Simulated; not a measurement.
# Scatterers in a linear Fe chain, part 2 of 5

Which defect blocks the current most, and in which spin?

DFT PBEsol, plane waves, PAW; relaxation of a chain's period (the session's first sound run).

So far, absolute moment (μB): step 2 (relaxing the period) 3.30.

## Step 3: The perfect wire

This step: DFT PBEsol, plane waves, PAW; channels and complex bands of a perfect chain.

At the relaxed period the Bloch states of the perfect chain are found at each energy: those that move forward count the open channels, and those that decay describe how a disturbance dies away inside the wire itself. An energy step of 0.035 eV is under the 0.039 eV that the program asks for its thermal average at 300 K.

Input file input.yaml:

```yaml
crystal:
  lattice:
    - [7.5, 0.0, 0.0]
    - [0.0, 7.5, 0.0]
    - [0.0, 0.0, 2.2232259165]
  atoms:
    - { symbol: Fe, position: [0.5, 0.5, 0.0], spin: 2.91 }
magnetization:
  spin_polarized: true
kpoints:
  mp_grid: { grid: [1, 1, 36] }
scf:
  occupations: { method: fermi_dirac, width: 0.05 }
hamiltonian:
  xc: pbesol
output:
  transmission:
    e_range: [-2, 2]
    de: 0.035
    kmesh: [1, 1]
    reduced_basis: true
    leads: [[0, 0]]
```

Launch:

```
$ dft run input.yaml --threads 4 --pin off --max-ram 8192MiB --backend cpu --events-out ev --progress --plain --runs-dir out
```

Numbers of over 12 decimals in the logs are rounded to 6 here.

Log:

```text
[...]
Crystal: 1 atoms, lattice volume = 125.056 Å³
Basis set: ecut = 420 eV, 2463 PW (Γ)
Bands: 14, of which v1, the nominal top of the filled ones, is band 8 counted from 1 (7 counted from 0)
Symmetry: 16 space group operations
[...]
k-points: 19 of 36
[...]
Starting moments: Σ|m| = 2.91 μB on 1 of 1 site
[...]
SCF iter   1: F=—  HF=-4444.362677 eV  |F-HF|=—  |Δ(HF+E_count)|=         —  Δρ=2.91e-2 (↑2.91e-2 ↓2.38e-2)  dr2=1.18e0  dr2_m=6.05e-1  M=3.394 μB ∫|m|=3.402 μB  β_m=0.30  ethr=3.10e-3  ⟨swp⟩=5.4  Hψ=3063  notcnv=0
[...]
SCF iter  12: F=-4445.176261 eV  HF=-4445.176261 eV  |F-HF|=4.12e-10  |Δ(HF+E_count)|=   1.40e-8  Δρ=1.86e-6 (↑1.45e-7 ↓1.86e-6)  dr2=1.64e-9  dr2_m=9.70e-10  M=3.285 μB ∫|m|=3.303 μB  ethr=1.36e-10  ⟨swp⟩=3.1  Hψ=1939  notcnv=0
SCF 1 converged in 12 iterations: F = -4445.176261 eV  dr2 = 1.64e-9
[...]
transmission: 6 of 36 steps passed
transmission: 9 of 36 steps passed
[...]
transmission: 36 of 36 steps passed
SCF converged after 12 iterations
Magnetization: 3.2850 μB (9.6425 up, 6.3575 down)
Absolute magnetization: 3.3026 μB (∫|ρ↑−ρ↓|, with the PAW one-centre terms)
[...]
Per-site moments (μB) at R_I (Å): [(2.912739, 0.917081)]
Free energy (F): -4445.176261 eV
[...]
Internal energy: -4445.158447 eV  (E = F + TS)
E sigma→0 (E₀):  -4445.167354 eV
Entropy (-TS):   -0.017814 eV (-17.814 meV/atom)
Fermi energy:    -1.922464 eV
[...]
--- Band table (eV; the first three rows and the last of 38) ---
  k-point 0 ↑: bands = [... 4 lower, -6.8215, -5.1656, -4.9376, -4.5628, -2.7844, -2.7844, -0.5551, -0.5551, ... 2 higher]
  k-point 1 ↑: bands = [... 4 lower, -6.7879, -5.1612, -4.9331, -4.5480, -2.8260, -2.8260, -0.5064, -0.5064, ... 2 higher]
  k-point 2 ↑: bands = [... 4 lower, -6.6874, -5.1480, -4.9194, -4.5035, -2.9418, -2.9418, -0.3686, -0.3686, ... 2 higher]
  k-point 18 ↓: bands = [... 4 lower, -3.2511, -3.2511, -1.1878, -0.8884, -0.0244, 2.1091, 6.3443, 7.7562, ... 2 higher]
--- Transmission ---
  basis      : 497 plane waves across, 3 finite elements along
  points     : 1, standing for a mesh of 1 x 1
  filling    : by the input's occupations and mesh, since the crystals that have channels conduct as metals do. If one of these is a semiconductor, that mesh has misplaced its level
  energies   : 115 from -2.000000 to 1.990000 eV about the Fermi level, 0.035000 eV apart; the leads are filled to 0.000000 eV, and channels, transmission and decay are at -0.005000 eV
  crystal 0  : Fe1, at the sites [0, 0], period 2.2232 Å: whole cells are its period
    offset         : up to 0.0000 Å between an atom of the period and one for which it stands
    filled         : 7.0 meV over the level at which it is neutral
    channels       : 1.000000e0 up, 5.000000e0 down
    conductance    : 4.1345e14 S/m² at 300 K; may be off by some 0.0 % by where its bands' edges are placed, 0.0 % from the distance to neutral
```

Run time: 15 s. Hardware: 4 threads of Arm Neoverse V2, shared host; peak memory 0.52 GiB; 49 s of CPU time.

This step gave:

```yaml
energy_at_zero_smearing: -4445.1674 eV
total_moment: 3.285 μB
absolute_moment: 3.303 μB
channels_at_the_energy_nearest_the_fermi_level_spin_up: 1
channels_at_the_energy_nearest_the_fermi_level_spin_down: 5
conductance_of_the_lead_as_this_run_defines_it: 3.002 G₀
band_gap: 0 eV
```

Table of open channels of the lead by energy, zero at the Fermi level:

```csv
energy (eV),spin up,spin down
-2.00,4,1
-1.90,4,1
-1.79,4,1
-1.69,4,1
-1.58,4,1
-1.48,4,1
-1.37,4,1
-1.23,4,3
-1.12,4,3
-1.02,4,3
-0.92,3,3
-0.81,1,3
-0.70,1,4
-0.60,1,4
-0.49,1,4
-0.39,1,4
-0.28,1,4
-0.18,1,4
-0.07,1,5
-0.01,1,5
0.07,1,5
0.17,1,6
0.28,1,6
0.38,1,6
0.48,1,6
0.59,1,6
0.69,1,6
0.80,1,5
0.91,1,5
1.01,1,5
1.11,1,4
1.22,1,4
1.36,1,4
1.47,3,4
1.57,3,4
1.68,3,4
1.78,3,4
1.89,3,4
1.99,3,3
```

Spin up; the slowest values at each energy, most degenerate partners merged, listed up to 1.5 1/Å. The Im kz of the slowest decaying states by energy, zero at the Fermi level:

```csv
energy (eV),decay 1 (Å⁻¹),decay 2 (Å⁻¹),decay 3 (Å⁻¹),decay 4 (Å⁻¹)
-2.000,0.656,0.807,1.20,1.25
-1.790,0.780,0.898,1.18,1.23
-1.615,0.861,0.961,1.17,1.21
-1.405,0.94,1.03,1.15,1.18
-1.195,1.01,1.08,1.13,1.16
-0.985,1.06,1.11,1.13,1.13
-0.810,0.0858,0.219,1.10,1.11
-0.600,0.182,0.331,1.08,1.09
-0.390,0.229,0.410,1.06,1.06
-0.215,0.254,0.463,1.04,1.05
-0.005,0.270,0.517,1.01,1.03
0.205,0.276,0.563,0.978,1.02
0.415,0.271,0.604,0.947,1.00
0.590,0.260,0.634,0.922,0.992
0.800,0.236,0.667,0.890,0.980
1.010,0.197,0.697,0.856,0.968
1.185,0.146,0.720,0.828,0.959
1.395,0.745,0.792,0.949,0.968
1.605,0.754,0.768,0.937,0.938
1.815,0.715,0.790,0.905,0.928
```

Spin down; the slowest values at each energy, most degenerate partners merged, listed up to 1.5 1/Å. Im kz of the slowest decaying states against energy, zero at the Fermi level:

```csv
energy (eV),decay 1 (Å⁻¹),decay 2 (Å⁻¹),decay 3 (Å⁻¹),decay 4 (Å⁻¹)
-2.000,0.511,0.637,1.06,1.13
-1.790,0.427,0.582,1.01,1.09
-1.615,0.338,0.531,0.970,1.05
-1.405,0.176,0.461,0.914,1.00
-1.195,0.376,0.850,0.946,1.10
-0.985,0.262,0.775,0.884,1.08
-0.810,0.0791,0.702,0.826,1.06
-0.600,0.593,0.744,1.03,1.12
-0.390,0.442,0.644,1.01,1.10
-0.215,0.223,0.538,0.983,1.08
-0.005,0.351,0.957,1.05,1.22
0.205,0.930,1.02,1.20,1.37
0.415,0.903,0.991,1.17,1.35
0.590,0.881,0.966,1.14,1.34
0.800,0.239,0.854,0.935,1.11
1.010,0.473,0.828,0.903,1.08
1.185,0.356,0.590,0.807,0.876
1.395,0.532,0.695,0.783,0.841
1.605,0.649,0.761,0.777,0.806
1.815,0.739,0.742,0.768,0.846
```

By hand: the program gives 4.1345 × 10^14 S/m² over the cell's cross-section of 56.25 Å² = 5.625 × 10^-19 m², so one cell conducts 2.326 × 10^-4 S. Divided by G0 = 2e²/h = 7.748 × 10^-5 S this is 3.00 G0, a resistance of 4.30 kΩ.

At the computed energy nearest the Fermi level there are 1 spin-up and 5 spin-down channels, and the thermal average gives 3.00 G₀.

## Step 4: Relaxation of the scattering region, 13 atoms

This step: DFT PBEsol, plane waves, PAW; relaxation of a junction in a chain, ends held.

System of this step: linear Fe chain, two Fe replaced by Ta, 2 periods apart. The cell holds 13 atoms: 11 Fe and 2 Ta. Cell: a = 7.500 Å, b = 7.500 Å, c = 30.270 Å, α = 90.0°, β = 90.0°, γ = 90.0°. Regions: held atoms, 8 atoms (8 Fe); free atoms, 5 atoms (3 Fe and 2 Ta). Vacuum lies along a and b. The structure's axis is c.

5 atoms at the defect are free to relax, while 8 stay where the perfect chain has them, so that the ends still repeat as a lead.

Input file input.yaml:

```yaml
crystal:
  lattice:
    - [7.5, 0.0, 0.0]
    - [0.0, 7.5, 0.0]
    - [0.0, 0.0, 30.2699369149]
  atoms:
    - { symbol: Fe, position: [0.5, 0.5, 0.0], spin: 2.91 }
    - { symbol: Fe, position: [0.5, 0.5, 0.073446665], spin: 2.91 }
    - { symbol: Fe, position: [0.5, 0.5, 0.14689333], spin: 2.91 }
    - { symbol: Fe, position: [0.5, 0.5, 0.220339995], spin: 2.91 }
    - { symbol: Fe, position: [0.5, 0.5, 0.29378666], spin: 2.91 }
    - { symbol: Ta, position: [0.5, 0.5, 0.378531664], spin: 2.0 }
    - { symbol: Fe, position: [0.5, 0.5, 0.463276667], spin: 2.91 }
    - { symbol: Ta, position: [0.5, 0.5, 0.548021671], spin: 2.0 }
    - { symbol: Fe, position: [0.5, 0.5, 0.632766675], spin: 2.91 }
    - { symbol: Fe, position: [0.5, 0.5, 0.70621334], spin: 2.91 }
    - { symbol: Fe, position: [0.5, 0.5, 0.779660005], spin: 2.91 }
    - { symbol: Fe, position: [0.5, 0.5, 0.85310667], spin: 2.91 }
    - { symbol: Fe, position: [0.5, 0.5, 0.926553335], spin: 2.91 }
magnetization:
  spin_polarized: true
kpoints:
  mp_grid: { grid: [1, 1, 2] }
scf:
  occupations: { method: fermi_dirac, width: 0.05 }
hamiltonian:
  xc: pbesol
relax:
  constraints: [{ sites: [0, 1, 2, 3, 9, 10, 11, 12] }]
  f_tol: 0.03
  max_steps: 40
```

Log:

```text
[...]
Crystal: 13 atoms, lattice volume = 1702.684 Å³
Basis set: ecut = 420 eV, 33317 PW (Γ), exchange–correlation on 108×108×432 points (8 copies of the dense FFT grid, shifted against one another)
Bands: 143, of which v1, the nominal top of the filled ones, is band 101 counted from 1 (100 counted from 0)
Symmetry: 16 space group operations
[...]
k-points: 2
[...]
Starting moments: Σ|m| = 36.01 μB on 13 of 13 sites
[...]
SCF iter   1: F=—  HF=-68483.792487 eV  |F-HF|=—  |Δ(HF+E_count)|=         —  Δρ=2.50e-2 (↑2.50e-2 ↓1.99e-2)  dr2=4.16e1  dr2_m=4.04e0  M=38.178 μB ∫|m|=38.242 μB  β_m=0.30  ethr=3.10e-3  ⟨swp⟩=9.0  Hψ=2318  notcnv=0
[...]
SCF iter  21: F=-68498.129131 eV  HF=-68498.129139 eV  |F-HF|=8.71e-6  |Δ(HF+E_count)|=   1.37e-6  Δρ=1.72e-5 (↑2.17e-6 ↓1.72e-5)  dr2=9.59e-6  dr2_m=1.01e-6  M=28.996 μB ∫|m|=42.295 μB  ethr=1.77e-9  ⟨swp⟩=1.0  Hψ=1609  notcnv=0
SCF 1 converged in 21 iterations: F = -68498.129131 eV  dr2 = 9.59e-6
[...]
relax step   1: F+E_penalty+E_count = -68498.12913053 eV  Δ(F+E_penalty+E_count) = +0.000e0 eV  max|allowed force component| = 1.403e0 eV/Å  Δτ_max = 0.0000 Å  (21 SCF iters, dr2 threshold 2.25e-5 eV, accepted)
[...]
Starting moments: Σ|m| = 36.01 μB on 13 of 13 sites; this step starts from the density that it was given
[...]
SCF iter   7: F=-68498.317456 eV  HF=-68498.317475 eV  |F-HF|=1.97e-5  |Δ(HF+E_count)|=   1.20e-5  Δρ=2.80e-5 (↑1.11e-5 ↓2.80e-5)  dr2=2.26e-5  dr2_m=2.40e-6  M=28.998 μB ∫|m|=42.132 μB  ethr=1.00e-8  ⟨swp⟩=1.0  Hψ=1560  notcnv=0
the starting moments were not kept: 2 of 13 ended reversed and 11 kept their direction, counting a site from 0.1 μB. The largest reversed, site 5 (counted from 0, in the order of the report's site_moments_mub), started with +2.0 μB and closes at -1.6e0 μB in its sphere.
SCF 2 converged in 7 iterations: F = -68498.317456 eV  dr2 = 2.26e-5
[...]
relax step   2: F+E_penalty+E_count = -68498.31745560 eV  Δ(F+E_penalty+E_count) = -1.883e-1 eV  max|allowed force component| = 1.325e0 eV/Å  Δτ_max = 0.0729 Å  (7 SCF iters, dr2 threshold 1.00e-4 eV, accepted)
[...]
SCF iter   8: F=-68498.868238 eV  HF=-68498.868283 eV  |F-HF|=4.43e-5  |Δ(HF+E_count)|=   1.20e-6  Δρ=4.28e-5 (↑1.06e-5 ↓4.28e-5)  dr2=4.97e-5  dr2_m=5.73e-6  M=28.999 μB ∫|m|=41.253 μB  ethr=1.73e-8  ⟨swp⟩=2.0  Hψ=1656  notcnv=0
[...]
SCF 3 converged in 8 iterations: F = -68498.868238 eV  dr2 = 4.97e-5
relax step   3: F+E_penalty+E_count = -68498.86823835 eV  Δ(F+E_penalty+E_count) = -5.508e-1 eV  max|allowed force component| = 1.515e0 eV/Å  Δτ_max = 0.1950 Å  (8 SCF iters, dr2 threshold 1.00e-4 eV, accepted)
[...]
relax step   4: F+E_penalty+E_count = -68499.49340630 eV  Δ(F+E_penalty+E_count) = -6.252e-1 eV  max|allowed force component| = 1.432e0 eV/Å  Δτ_max = 0.1949 Å  (9 SCF iters, dr2 threshold 1.00e-4 eV, accepted)
[...]
relax step   5: F+E_penalty+E_count = -68499.75409184 eV  Δ(F+E_penalty+E_count) = -2.607e-1 eV  max|allowed force component| = 1.865e0 eV/Å  Δτ_max = 0.1913 Å  (13 SCF iters, dr2 threshold 1.00e-4 eV, accepted)
[...]
relax step   6: F+E_penalty+E_count = -68499.85004731 eV  Δ(F+E_penalty+E_count) = -9.596e-2 eV  max|allowed force component| = 5.508e-1 eV/Å  Δτ_max = 0.1987 Å  (11 SCF iters, dr2 threshold 1.00e-4 eV, accepted)
[...]
relax step   7: F+E_penalty+E_count = -68499.87582889 eV  Δ(F+E_penalty+E_count) = -2.578e-2 eV  max|allowed force component| = 3.588e-1 eV/Å  Δτ_max = 0.1800 Å  (11 SCF iters, dr2 threshold 2.65e-5 eV, accepted)
[...]
relax step   8: F+E_penalty+E_count = -68499.88831745 eV  Δ(F+E_penalty+E_count) = -1.249e-2 eV  max|allowed force component| = 1.773e-2 eV/Å  Δτ_max = 0.0583 Å  (10 SCF iters, dr2 threshold 1.12e-5 eV, accepted)
[...]
SCF iter   5: F=-68499.888321 eV  HF=-68499.888321 eV  |F-HF|=3.26e-8  |Δ(HF+E_count)|=  2.91e-10  Δρ=8.23e-7 (↑2.05e-7 ↓8.23e-7)  dr2=3.45e-8  dr2_m=2.19e-9  M=29.000 μB ∫|m|=35.059 μB  ethr=2.70e-12  ⟨swp⟩=1.0  Hψ=1531  notcnv=0
[...]
SCF 9 converged in 5 iterations: F = -68499.888321 eV  dr2 = 3.45e-8
relax step   9: F+E_penalty+E_count = -68499.88832076 eV  Δ(F+E_penalty+E_count) = -3.310e-6 eV  max|allowed force component| = 1.765e-2 eV/Å  Δτ_max = 0.0000 Å  (5 SCF iters, accepted)
an SCF from ferrimagnetic starting moments (3.08, 3.07, 3.07, 3.17, -2.91, 2.00, -2.91, 2.00, -2.91, 3.17, 3.07, 3.07, 3.08 Bohr magnetons, atom by atom) was not made, so that it is not known whether that order lies lower: the deck asks for what bars it, or types moments that do (magnetization.spin_polarized, in the input reference, names some of the keys), or the run goes by scf.lower_state_search: light, the default, which as a rule tries one only behind a close that has lost an order of both signs, or on which an open d or half-filled 4f shell of a PAW file has lost a moment that was set nearer to Hund's than to what is left; [rest of the remark cut]
SCF converged after 5 iterations
Magnetization: 28.9998 μB (115.4999 up, 86.5001 down)
Absolute magnetization: 35.0593 μB (∫|ρ↑−ρ↓|, with the PAW one-centre terms)
[...]
Per-site moments (μB) at R_I (Å): [(2.923854, 0.917081), (2.919339, 0.917081), (2.913180, 0.917081), (2.989496, 0.917081), (1.036342, 0.788881), (-0.407251, 0.788881), (2.736700, 1.100769), (-0.407251, 0.788881), (1.036342, 0.788881), (2.989496, 0.917081), (2.913180, 0.917081), (2.919339, 0.917081), (2.923854, 0.917081)]
Free energy (F): -68499.888321 eV
[...]
Internal energy: -68499.669597 eV  (E = F + TS)
E sigma→0 (E₀):  -68499.778959 eV
Entropy (-TS):   -0.218724 eV (-16.825 meV/atom)
Fermi energy:    -1.627869 eV
[...]
--- Forces (eV/Å), atoms counted from 1 ---
  atom   1  Fe     0.00000000     0.00000000    -0.00640631
  atom   2  Fe    -0.00000000     0.00000000    -0.30094818
  atom   3  Fe     0.00000000     0.00000000     1.06485829
  atom   4  Fe    -0.00000000     0.00000000    -0.01222346
  atom   5  Fe     0.00000000     0.00000000     0.01765010
  atom   6  Ta    -0.00000000     0.00000000    -0.01699709
  atom   7  Fe     0.00000000     0.00000000     0.00000000
  atom   8  Ta    -0.00000000     0.00000000     0.01699709
  atom   9  Fe     0.00000000    -0.00000000    -0.01765010
  atom  10  Fe    -0.00000000     0.00000000     0.01222346
  atom  11  Fe     0.00000000     0.00000000    -1.06485829
  atom  12  Fe    -0.00000000     0.00000000     0.30094818
  atom  13  Fe     0.00000000     0.00000000     0.00640631
  max |Σ_I F_I| component: 2.17e-17 eV/Å
--- Relaxed structure (9 steps of the walk, 9 accepted, 0 SCFs on fresh bases) ---
  F+E_penalty+E_count = -68499.88832076 eV   max|allowed force component| = 1.765e-2 eV/Å
  atoms:
    - { symbol: Fe, position: [0.5, 0.5, -3.8461566196869614e-11] }
    - { symbol: Fe, position: [0.5, 0.5, 0.073447] }
    - { symbol: Fe, position: [0.5, 0.5, 0.146893] }
    - { symbol: Fe, position: [0.5, 0.5, 0.220340] }
    - { symbol: Fe, position: [0.5, 0.5, 0.311939] }
    - { symbol: Ta, position: [0.5, 0.5, 0.375119] }
    - { symbol: Fe, position: [0.5, 0.5, 0.463277] }
    - { symbol: Ta, position: [0.5, 0.5, 0.551434] }
    - { symbol: Fe, position: [0.5, 0.5, 0.614614] }
    - { symbol: Fe, position: [0.5, 0.5, 0.706213] }
    - { symbol: Fe, position: [0.5, 0.5, 0.779660] }
    - { symbol: Fe, position: [0.5, 0.5, 0.853107] }
    - { symbol: Fe, position: [0.5, 0.5, 0.926553] }
```

The job ended after 2.9 min (4 threads; peak memory 4.1 GiB; 11 min of CPU time).

The steps of the relaxation:

```csv
step,energy less that of the first step (eV),largest force component (eV/Å)
1,0.0000,1.4030
2,-0.1883,1.3251
3,-0.7391,1.5154
4,-1.3643,1.4318
5,-1.6250,1.8646
6,-1.7209,0.5508
7,-1.7467,0.3588
8,-1.7592,0.0177
9,-1.7592,0.0176
```

Forces are held to the 16 operations that the run works with; a distortion that breaks them can't arise in this run.

The atoms that moved most (Å):

```csv
atom,dx,dy,dz,length
Fe9,0.000,0.000,-0.549,0.549
Fe5,0.000,0.000,0.549,0.549
Ta6,0.000,0.000,-0.103,0.103
Ta8,0.000,0.000,0.103,0.103
```

The relaxed structure:

```cif
data_structure
_symmetry_space_group_name_H-M 'P 1'
_symmetry_Int_Tables_number 1
_cell_length_a 7.5000
_cell_length_b 7.5000
_cell_length_c 30.2699
_cell_angle_alpha 90.000
_cell_angle_beta 90.000
_cell_angle_gamma 90.000
_cell_volume 1702.68
loop_
_atom_site_label
_atom_site_type_symbol
_atom_site_fract_x
_atom_site_fract_y
_atom_site_fract_z
_atom_site_occupancy
Fe1 Fe 0.50000 0.50000 0.00000 1
Fe2 Fe 0.50000 0.50000 0.07345 1
Fe3 Fe 0.50000 0.50000 0.14689 1
Fe4 Fe 0.50000 0.50000 0.22034 1
Fe5 Fe 0.50000 0.50000 0.31194 1
Ta6 Ta 0.50000 0.50000 0.37512 1
Fe7 Fe 0.50000 0.50000 0.46328 1
Ta8 Ta 0.50000 0.50000 0.55143 1
Fe9 Fe 0.50000 0.50000 0.61461 1
Fe10 Fe 0.50000 0.50000 0.70621 1
Fe11 Fe 0.50000 0.50000 0.77966 1
Fe12 Fe 0.50000 0.50000 0.85311 1
Fe13 Fe 0.50000 0.50000 0.92655 1
```

Numbers from this step:

- energy at zero smearing: -68499.7790 eV
- total moment: 29.00 μB
- absolute moment: 35.06 μB

Site moment by atom:

```csv
atom,site moment (μB)
Fe1,2.92
Fe2,2.92
Fe3,2.91
Fe4,2.99
Fe5,1.04
Ta6,-0.41
Fe7,2.74
Ta8,-0.41
Fe9,1.04
Fe10,2.99
Fe11,2.91
Fe12,2.92
Fe13,2.92
```

The largest force component on a free atom ends at 0.018 eV/Å, under the limit of 0.03. The first Ta ends nearest to Fe at 1.91 Å and Fe at 2.67 Å; its sphere holds -0.41 μB. 2 atoms of the wire itself, hydrogen apart, moved by over 0.45 Å, up to 0.55 Å.

[end of part 2 of 5]

[Logs are printed without paths, hosts, clocks, repeated set-up lines and the standing remarks that a program may print on its own settings, such as how far it seeks lower states.]

[Hosts, paths, dates, database ids (printed as entryN), source tags and the programs' standing remarks are cut or masked in the printed files.]
